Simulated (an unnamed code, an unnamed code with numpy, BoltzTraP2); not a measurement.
```json
{"subject": "What limits the mobility in NaLuSe2 (invented, CuAu-ordered zincblende type)", "lattice_ang": [[4.3146, 0.0, 0.0], [0.0, 4.3146, 0.0], [0.0, 0.0, 6.8505]], "atoms": [["Na", 0.0, 0.0, 0.0], ["Lu", 0.5, 0.5, 0.5], ["Se", 0.0, 0.5, 0.275], ["Se", 0.5, 0.0, 0.725]], "method": "DFT PBEsol, scalar-relativistic, plane waves, PAW", "program": "unnamed code and the unnamed code with numpy post-processing", "settings_of_one_run": "cutoff 420 eV, 6×6×4 k-mesh, fixed occupations", "cost": "3 runs, 10 min in all on 2 threads of Arm Neoverse V1, shared host (the runs of this entry)", "notes": "The structure was built from a prototype and need not be the compound’s stable phase. The continuum model cannot tell whether a carrier traps itself on a few atoms, as holes do in many halides and oxides. Two models stand side by side: the polaron model dresses the carrier and counts polar modes alone, while the relaxation-time model keeps the bare mass and adds acoustic and impurity scattering, so their mobilities need not agree. Hellwarth’s formula also reads low where kT is well under the phonon energy, by about 3kT/2ħω. These are closed-form models on parabolic, isotropic bands, good for trends. They leave out intervalley, optical deformation and piezoelectric scattering, so where polar coupling is weak the mobilities can be several times too high, for holes up to ten times. The order of the valleys is fragile: by their volume potentials in PBEsol the M valley drops below the Γ valley at a volume change of about -3.7 %. Semilocal functionals usually give gaps that are too small, and light masses that are too light along with them. Spin–orbit coupling is left out, which can shift and split bands of the heavier elements. The structure was built on a prototype and is not known to exist; its stability against other structures was not tested.", "results": {"electron_polaron": "α = 1.08, binding 30.6 meV, Hellwarth mobility (polar modes) 83.4 cm²/Vs at 300 K", "hole_polaron": "α = 3.71, binding 110 meV, Hellwarth mobility (polar modes) 1.99 cm²/Vs at 300 K", "electron_mobility_model_300_k_1e17_cm_minus3": "99.2 cm²/Vs"}}
```

[Launcher and loader lines and one remark on files are left out of these logs.]

[Logs are printed without paths, hosts, clocks, repeated set-up lines and the standing remarks that a program may print on its own settings, such as how far it seeks lower states.]

[Hosts, paths, dates, database ids (printed as entryN), source tags and the programs' standing remarks are cut or masked in the printed files.]
